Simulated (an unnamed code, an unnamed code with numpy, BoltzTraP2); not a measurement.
# Rb3SeF (invented, antiperovskite type): band edges, effective masses and transport, part 2 of 3

Wanted: the gap, valleys, effective masses and constant-relaxation-time transport of Rb3SeF (invented, antiperovskite type).

unnamed code; DFT PBEsol, scalar-relativistic, plane waves, PAW.

So far, gap on the ground-state mesh (eV): step 2 (a first look on a coarse mesh) 1.59; step 3 (relaxing cell and atoms, smearing width 0.02 eV) 1.59. The relaxed cell has a = 6.404 Å (conventional setting).

## (5) Tighter thresholds

The runs that follow take small differences, which need a base closer to rest than an ordinary relaxation gives.

Input file input.yaml:

```yaml
crystal:
  lattice:
    - [6.4041986386, 0.0, 0.0]
    - [0.0, 6.4041986386, 0.0]
    - [0.0, 0.0, 6.4041986386]
  atoms:
    - { symbol: F, position: [0.0, 0.0, 0.0] }
    - { symbol: Se, position: [0.5, 0.5, 0.5] }
    - { symbol: Rb, position: [0.5, 0.5, 0.0] }
    - { symbol: Rb, position: [0.5, 0.0, 0.5] }
    - { symbol: Rb, position: [0.0, 0.5, 0.5] }
kpoints:
  mp_grid: { grid: [4, 4, 4] }
hamiltonian:
  xc: pbesol
scf:
  occupations: { method: fixed }
output:
  forces: true
  stress: true
  eigenvalues: true
relax:
  adjacent_minimum: "off"
  f_tol: 0.001
  max_steps: 60
  cell: { stress_tol: 0.01 }
```

Run with:

```bash
dft run input.yaml --threads 4 --pin off --max-ram 9216MiB --backend cpu --events-out ev --progress --plain --runs-dir out
```

Numbers of over 12 decimals in the logs are rounded to 6 here.

What it wrote:

```text
[...]
Crystal: 5 atoms, lattice volume = 262.660 Å³
Basis set: ecut = 420 eV, 5137 PW (Γ), exchange–correlation on 90×90×90 points (8 copies of the dense FFT grid, shifted against one another)
Bands: 30, of which v1, the nominal top of the filled ones, is band 25 counted from 1 (24 counted from 0)
Symmetry: 48 space group operations
[...]
k-points: 10 of 64
[...]
--- Relaxed structure (1 steps of the walk, 1 accepted, 1 SCFs on fresh bases) ---
[...]
cell:  # Å, volume = 262.6603 Å³
    - [6.4041986386, 0.0, 0.0]
    - [0.0, 6.4041986386, 0.0]
    - [0.0, 0.0, 6.4041986386]
  atoms:
    - { symbol: F, position: [0.0, 0.0, 0.0] }
    - { symbol: Se, position: [0.5, 0.5, 0.5] }
    - { symbol: Rb, position: [0.5, 0.5, 0.0] }
    - { symbol: Rb, position: [0.5, 0.0, 0.5] }
    - { symbol: Rb, position: [0.0, 0.5, 0.5] }
[key lines of the parts left out:]
SCF converged after 7 iterations
Free energy (F): -15878.938967 eV
Fermi energy:    1.163890 eV
P = ⅓ Tr σ = -0.0057 GPa (-0.057 kbar)
```

The job ended after 3.1 s (4 threads of Arm Neoverse V2, shared host; peak memory 0.58 GiB; 11 s of CPU time).

Little changed from the start: no atom moved by 0.005 Å and no cell edge by 0.1 %.

This step gave:

| Property | Result |
| --- | --- |
| pressure | -0.005741 GPa |

## (6) Bands over the whole zone

A mesh of 8×8×8 points at fixed density shows where the extrema lie and feeds the interpolation.

input.yaml, the sections that differ from step 5:

```yaml
kpoints:
  mp_grid: { grid: [4, 4, 4] }
  band_path:
    path:
      - [[0.0, 0.0, 0.0], [0.0, 0.5, 0.0], [0.5, 0.5, 0.0], [0.0, 0.0, 0.0], [0.5, 0.5, 0.5], [0.0, 0.5, 0.0]]
      - [[0.5, 0.5, 0.5], [0.5, 0.5, 0.0]]
    npoints: 8
scf:
  occupations: { method: gaussian, width: 0.01 }
  n_extra_bands: 11
output:
  eigenvalues: true
  boltztrap: { nscf_kmesh: [8, 8, 8] }
checkpoint:
  read: start.run
  write: ck
  compress: false
  write_wavefunctions: false
  write_every: 100000
# crystal, hamiltonian: as in step 5
# relax: removed
```

What it wrote:

```text
Warning: checkpoint.read: basis.xc_grid differs: saved 2, current 1 (points along each axis for each point of the dense box; where the key is left out runs that use forces, runs that use the stress, dielectric runs by a finite field, finite-displacement phonons, runs of phonons.displacement_patterns under a GGA or a meta-GGA, phonons by method: dfpt, dielectric runs by the response, runs on support functions, runs on [...]
[...]
Crystal: 5 atoms, lattice volume = 262.660 Å³
Basis set: ecut = 420 eV, 5137 PW (Γ)
Bands: 36, of which v1, the nominal top of the filled ones, is band 25 counted from 1 (24 counted from 0)
Symmetry: 48 space group operations
[...]
k-points: 10 of 64
[...]
SCF iter   2: F=-15878.939425 eV  HF=-15878.939425 eV  |F-HF|=3.79e-8  |Δ(HF+E_count)|=   2.63e-7  Δρ=7.67e-6  dr2=8.73e-8  ethr=2.00e-10  ⟨swp⟩=3.7  Hψ=1272  notcnv=0
SCF 1 converged in 2 iterations: F = -15878.939425 eV  dr2 = 8.73e-8
[...]
NSCF: frozen V_eff on 50 k-points
[...]
SCF converged after 2 iterations
Free energy (F): -15878.939425 eV
[...]
Internal energy: -15878.939425 eV  (E = F + TS)
E sigma→0 (E₀):  -15878.939425 eV
Fermi energy:    1.958826 eV
[...]
--- Band table (eV; the first three rows and the last of 10) ---
  k-point 0: bands = [... 21 lower, 0.5384, 1.1638, 1.1638, 1.1638, 2.7538, 5.0466, 5.0466, 5.3591, ... 7 higher]
  k-point 1: bands = [... 21 lower, 0.5384, 0.6844, 1.1189, 1.1189, 3.1500, 4.8770, 5.3671, 5.4491, ... 7 higher]
  k-point 2: bands = [... 21 lower, 0.5387, 0.5387, 1.0757, 1.0757, 3.8637, 4.1871, 5.5572, 5.7242, ... 7 higher]
  k-point 9: bands = [... 21 lower, 0.1507, 0.5247, 0.5247, 0.5247, 5.1706, 5.6660, 5.6660, 5.6660, ... 7 higher]
```

Elapsed: 7.2 s, on 4 threads; peak memory 0.58 GiB.

This step gave:

```
free energy                         : -15878.9394 eV
energy per atom                     : -3175.7879 eV
gap on the ground-state mesh        : 1.590 eV
direct gap on the ground-state mesh : 1.590 eV
```

The electronic bands at the labelled points (eV, zero at the Fermi level of the run; v1 is the highest filled band, c1 the lowest empty one):

```csv
point,v4,v3,v2,v1,c1,c2,c3,c4
Γ,-1.42,-0.80,-0.80,-0.80,0.80,3.09,3.09,3.40
halfway,-1.42,-1.27,-0.84,-0.84,1.19,2.92,3.41,3.49
X,-1.42,-1.42,-0.88,-0.88,1.91,2.23,3.60,3.77
halfway,-1.42,-1.41,-1.29,-0.92,2.28,2.44,3.52,3.83
M,-1.42,-1.41,-1.41,-0.96,2.92,3.02,3.02,3.29
halfway,-1.42,-1.31,-1.26,-0.88,1.55,3.11,3.26,3.67
Γ,-1.42,-0.80,-0.80,-0.80,0.80,3.09,3.09,3.40
halfway,-1.46,-1.32,-1.31,-1.31,1.88,3.34,3.34,3.53
R,-1.81,-1.43,-1.43,-1.43,3.21,3.71,3.71,3.71
halfway,-1.43,-1.42,-1.38,-1.32,2.62,2.63,3.68,3.68
X,-1.42,-1.42,-0.88,-0.88,1.91,2.23,3.60,3.77
jump to R,-1.81,-1.43,-1.43,-1.43,3.21,3.71,3.71,3.71
halfway,-1.43,-1.42,-1.42,-1.42,3.02,3.23,3.23,3.61
M,-1.42,-1.41,-1.41,-0.96,2.92,3.02,3.02,3.29
```

On this path the gap is direct, 1.59 eV, with the valence top at Γ and the conduction bottom at Γ.

## (7) Curvature at the band edges

Central differences along 13 directions give the curvature at each extremum. Two step lengths are used, which the caption names.

input.yaml, the sections that differ from step 6:

```yaml
kpoints:
  mp_grid: { grid: [4, 4, 4] }
output:
  eigenvalues: true
  eigenstates:
    kpoints:
      - [0.0, 0.0, 0.0]
      - [0.008154079, 0.0, 0.0]
      - [0.0, 0.008154079, 0.0]
      - [0.0, 0.0, 0.008154079]
      - [0.005765805, 0.005765805, 0.0]
      - [0.005765805, -0.005765805, 0.0]
      - [0.005765805, 0.0, 0.005765805]
      - [0.005765805, 0.0, -0.005765805]
      [... 98 more points cut here ...]
# crystal, hamiltonian, scf, checkpoint: as in step 6
```

What it wrote:

```text
[...]
Crystal: 5 atoms, lattice volume = 262.660 Å³
Basis set: ecut = 420 eV, 5137 PW (Γ)
Bands: 36, of which v1, the nominal top of the filled ones, is band 25 counted from 1 (24 counted from 0)
Symmetry: 48 space group operations
[...]
k-points: 10 of 64
[...]
SCF iter   2: F=-15878.939425 eV  HF=-15878.939425 eV  |F-HF|=3.79e-8  |Δ(HF+E_count)|=   2.63e-7  Δρ=7.67e-6  dr2=8.73e-8  ethr=2.00e-10  ⟨swp⟩=3.7  Hψ=1272  notcnv=0
SCF 1 converged in 2 iterations: F = -15878.939425 eV  dr2 = 8.73e-8
[...]
SCF converged after 2 iterations
Free energy (F): -15878.939425 eV
[...]
Internal energy: -15878.939425 eV  (E = F + TS)
E sigma→0 (E₀):  -15878.939425 eV
Fermi energy:    1.958826 eV
[...]
--- Band table (eV; the first three rows and the last of 10) ---
  k-point 0: bands = [... 21 lower, 0.5384, 1.1638, 1.1638, 1.1638, 2.7538, 5.0466, 5.0466, 5.3591, ... 7 higher]
  k-point 1: bands = [... 21 lower, 0.5384, 0.6844, 1.1189, 1.1189, 3.1500, 4.8770, 5.3671, 5.4491, ... 7 higher]
  k-point 2: bands = [... 21 lower, 0.5387, 0.5387, 1.0757, 1.0757, 3.8637, 4.1871, 5.5572, 5.7242, ... 7 higher]
  k-point 9: bands = [... 21 lower, 0.1507, 0.5247, 0.5247, 0.5247, 5.1706, 5.6660, 5.6660, 5.6660, ... 7 higher]
```

It took 13 s on 4 threads; peak memory 0.77 GiB; 50 s of CPU time.

This step gave:

```yaml
gap: 1.59 eV
least_direct_gap_at_the_extrema: 1.59 eV
```

Principal masses from central differences at 0.008 and 0.03 1/Å; none where several bands meet, where no mass tensor could be fitted or where the gap at the point is too small for a parabola. Band extrema:

```csv
band,point,k1,k2,k3,valleys in the zone,degeneracy,E - E_VBM (eV),direct gap there (eV),m1 (m_e),m2 (m_e),m3 (m_e),DOS mass of one valley (m_e),conductivity mass (m_e),non-parabolicity (1/eV)
conduction,Γ,0,0,0,1,1,1.59,1.59,0.47,0.47,0.47,0.47,0.47,-
valence,Γ,0,0,0,1,3,0,1.59,-,-,-,-,-,-
```

Cartesian directions of the cell. Directional masses, by row:

```csv
band,point,branch from the edge,offset from the edge (eV),m along 100 (m_e),m along 010 (m_e),m along 001 (m_e),m along 110 (m_e),m along 101 (m_e),m along 011 (m_e),m along 111 (m_e)
conduction,Γ,1,0,0.47,0.47,0.47,0.47,0.47,0.47,0.47
valence,Γ,1,0,4.06,4.06,4.06,4.05,4.05,4.05,0.959
valence,Γ,2,0,4.06,4.06,4.06,0.695,0.695,0.695,0.959
valence,Γ,3,0,0.335,0.335,0.335,0.559,0.559,0.559,0.722
```

The band alignment (eV, zero at the valence-band maximum):

```csv
,energy (eV)
conduction Γ,1.59
valence Γ,0.00
valence Γ,0.00
valence Γ,0.00
```

The refined gap is 1.590 eV, within a few meV of the value on the ground-state mesh. The valence top is threefold here, which spin–orbit coupling would split.

## (8) Boltzmann transport at constant relaxation time

The bands are interpolated by star functions and summed on a fine mesh. With rigid bands and one relaxation time τ, the Seebeck coefficient is free of τ and the conductivities scale with it.

This step: DFT PBEsol, scalar-relativistic, plane waves, PAW (unnamed code with numpy post-processing).

This step gave:

```
hole density-of-states mass at 300 K     : 4.39 m_e, all valleys
electron density-of-states mass at 300 K : 0.521 m_e, all valleys; rough where light
gap used                                 : 1.59 eV
```

Rigid bands, constant relaxation time; rows that the mesh does not resolve are left out; x, y and z agree. Transport, by row, the first 40 of 48 rows:

```csv
T (K),"doping (cm^-3, + holes)",mu - E_VBM (eV),S x (uV/K),sigma/tau x (1/(Ω m s)),kappa_e/tau x (W/(m K s)),S² sigma/tau x (W/(m K² s)),"R_H, B along z (cm³/C)",Lorenz number (1e-8 V²/K²),conductivity mass (m_e),minority/majority carriers,mean S with tau ~ 1/DOS (uV/K)
300,-1.00e21,2.204,-18.8,4.02e19,2.92e14,1.42e10,-0.00614,2.43,0.702,2.20e-38,-9.1
300,-3.00e20,1.895,-33,1.44e19,1.04e14,1.57e10,-0.0207,2.39,0.585,1.10e-32,-14
300,-1.00e20,1.739,-66.9,5.38e18,3.62e13,2.41e10,-0.0625,2.24,0.524,1.40e-29,-41.5
300,-3.00e19,1.649,-133.4,1.66e18,1.01e13,2.95e10,-0.208,2.02,0.51,1.60e-27,-100.3
300,-1.00e19,1.601,-214.9,5.54e17,3.15e12,2.56e10,-0.624,1.89,0.509,2.90e-26,-176.6
300,-3.00e18,1.563,-313.8,1.66e17,9.15e11,1.63e10,-2.08,1.84,0.509,4.20e-25,-272.9
300,-1.00e18,1.533,-407,5.53e16,3.02e11,9.17e9,-6.23,1.82,0.509,4.10e-24,-365.4
300,-1.00e17,1.472,-604.8,5.53e15,3.00e10,2.02e9,-62.3,1.81,0.509,4.20e-22,-562.8
300,1.00e17,0.2002,900.2,2.40e15,1.44e10,1.95e9,23.4,2,1.17,4.20e-22,827.9
300,1.00e18,0.1407,701.8,2.40e16,1.44e11,1.18e10,2.34,2,1.17,4.20e-24,629.6
300,3.00e18,0.1122,607.2,7.20e16,4.33e11,2.66e10,0.778,2,1.17,4.70e-25,535
300,1.00e19,0.0808,503.7,2.40e17,1.44e12,6.10e10,0.231,2,1.17,4.20e-26,431.5
300,3.00e19,0.0516,409.8,7.23e17,4.34e12,1.21e11,0.0749,2,1.17,4.50e-27,337.6
300,1.00e20,0.0178,308.7,2.43e18,1.46e13,2.32e11,0.0204,2,1.16,3.70e-28,237.1
300,3.00e20,-0.0175,221.4,7.37e18,4.38e13,3.62e11,0.00516,1.98,1.15,3.10e-29,153.3
300,1.00e21,-0.0679,137,2.43e19,1.39e14,4.56e11,6.17e-4,1.91,1.16,1.30e-30,93.3
600,-1.00e21,2.199,-37.2,4.00e19,5.76e14,5.55e10,-0.00617,2.4,0.704,2.50e-19,-17.8
600,-3.00e20,1.887,-66.4,1.42e19,1.94e14,6.27e10,-0.0208,2.28,0.595,3.50e-16,-33
600,-1.00e20,1.724,-121.8,5.22e18,6.39e13,7.73e10,-0.0626,2.04,0.54,2.40e-14,-82.7
600,-3.00e19,1.617,-208,1.61e18,1.82e13,6.97e10,-0.209,1.88,0.524,6.40e-13,-165.1
600,-1.00e19,1.547,-297.3,5.41e17,5.92e12,4.78e10,-0.625,1.82,0.521,7.50e-12,-252.6
600,-3.00e18,1.48,-399.1,1.63e17,1.76e12,2.59e10,-2.08,1.8,0.52,9.20e-11,-353.7
600,-1.00e18,1.421,-493.3,5.42e16,5.84e11,1.32e10,-6.25,1.79,0.52,8.50e-10,-447.6
600,-1.00e17,1.302,-691.4,5.42e15,5.83e10,2.59e9,-62.5,1.79,0.519,8.60e-8,-645.7
600,1.00e17,0.4606,981.1,2.31e15,1.94e10,2.22e9,10.2,1.4,1.22,8.60e-8,946.8
600,1.00e18,0.3415,782.7,2.31e16,1.94e11,1.42e10,1.02,1.4,1.22,8.60e-10,748.4
600,3.00e18,0.2847,688,6.93e16,5.81e11,3.28e10,0.34,1.4,1.22,9.60e-11,653.8
600,1.00e19,0.2223,584.3,2.31e17,1.94e12,7.89e10,0.102,1.4,1.22,8.60e-12,550.3
600,3.00e19,0.165,489.8,6.93e17,5.80e12,1.66e11,0.0335,1.4,1.22,9.50e-13,456.3
600,1.00e20,0.1013,386.4,2.31e18,1.93e13,3.44e11,0.00965,1.39,1.22,8.30e-14,354.8
600,3.00e20,0.0402,292.8,6.89e18,5.76e13,5.91e11,0.00289,1.39,1.23,8.50e-15,266.5
600,1.00e21,-0.0363,191.9,2.25e19,1.89e14,8.30e11,6.50e-4,1.4,1.25,5.80e-16,182.6
900,-1.00e21,2.192,-54.9,3.99e19,8.40e14,1.20e11,-0.0062,2.34,0.707,7.30e-13,-26.4
900,-3.00e20,1.872,-97.9,1.39e19,2.73e14,1.33e11,-0.0208,2.18,0.608,1.50e-10,-54.8
900,-1.00e20,1.697,-164.7,5.02e18,8.91e13,1.36e11,-0.0627,1.97,0.561,4.30e-9,-117.5
900,-3.00e19,1.568,-257.4,1.55e18,2.59e13,1.03e11,-0.209,1.86,0.545,7.60e-8,-208.3
900,-1.00e19,1.472,-348.8,5.21e17,8.54e12,6.34e10,-0.627,1.82,0.541,7.80e-7,-298.9
900,-3.00e18,1.375,-451.4,1.57e17,2.55e12,3.19e10,-2.09,1.81,0.539,9.20e-6,-401.3
900,-1.00e18,1.288,-545.7,5.23e16,8.56e11,1.56e10,-6.27,1.82,0.539,8.40e-5,-495.5
900,-1.00e17,1.11,-736,5.29e15,1.61e11,2.87e9,-61.7,3.38,0.537,0.0083,-692.7
```

Mean of the diagonal. Table of Seebeck coefficient by p-type doping:

```csv
p-type doping (cm^-3),300 K (μV/K),600 K (μV/K),900 K (μV/K)
1.0e17,900,981,966
1.0e18,702,783,811
3.0e18,607,688,717
1.0e19,504,584,613
3.0e19,410,490,518
1.0e20,309,386,415
3.0e20,221,293,320
1.0e21,137,192,215
```

The density of states has structure finer than the step of the table below, so its rows give means over 0.1 eV, whole bins alone (the curve runs from -1.5 to 3.08 eV). Peaks (eV: height): -0.62: 133.

Table of density of states by energy, zero at the valence-band maximum; means over each step:

energy (eV), density of states (states/eV/cell) and a bar:
```
     -1.1          0 
     -1.0          5 ###
     -0.9         11 #######
     -0.8          8 #####
     -0.7         17 ##########
     -0.6         48 ##############################
     -0.5          7 ####
     -0.4          5 ###
     -0.3          5 ###
     -0.2          8 #####
     -0.1          8 #####
      0.0          1 #
      0.1          0 
      0.2          0 
      0.3          0 
      0.4          0 
      0.5          0 
      0.6          0 
      0.7          0 
      0.8          0 
      0.9          0 
      1.0          0 
      1.1          0 
      1.2          0 
      1.3          0 
      1.4          0 
      1.5          0 
      1.6          0 
      1.7          0 
      1.8          0 
      1.9          0 
      2.0          1 
      2.1          1 
      2.2          1 
      2.3          1 #
      2.4          1 #
      2.5          1 #
      2.6          1 #
      2.7          1 #
      2.8          1 #
      2.9          1 #
      3.0          1 #
```

Settings: bands on 8×8×8 points, 274 star functions (5 a point), sums on 55×55×55; no shift of the gap.

The thermal density-of-states mass of electrons, 0.52 mₑ, agrees with 0.47 mₑ from the curvature and the valley count.

(Part 2 of 3 ends here.)

[Launcher and loader lines and one remark on files are left out of these logs.]

[Logs are printed without paths, hosts, clocks, repeated set-up lines and the standing remarks that a program may print on its own settings, such as how far it seeks lower states.]

[Hosts, paths, dates, database ids (printed as entryN), source tags and the programs' standing remarks are cut or masked in the printed files.]
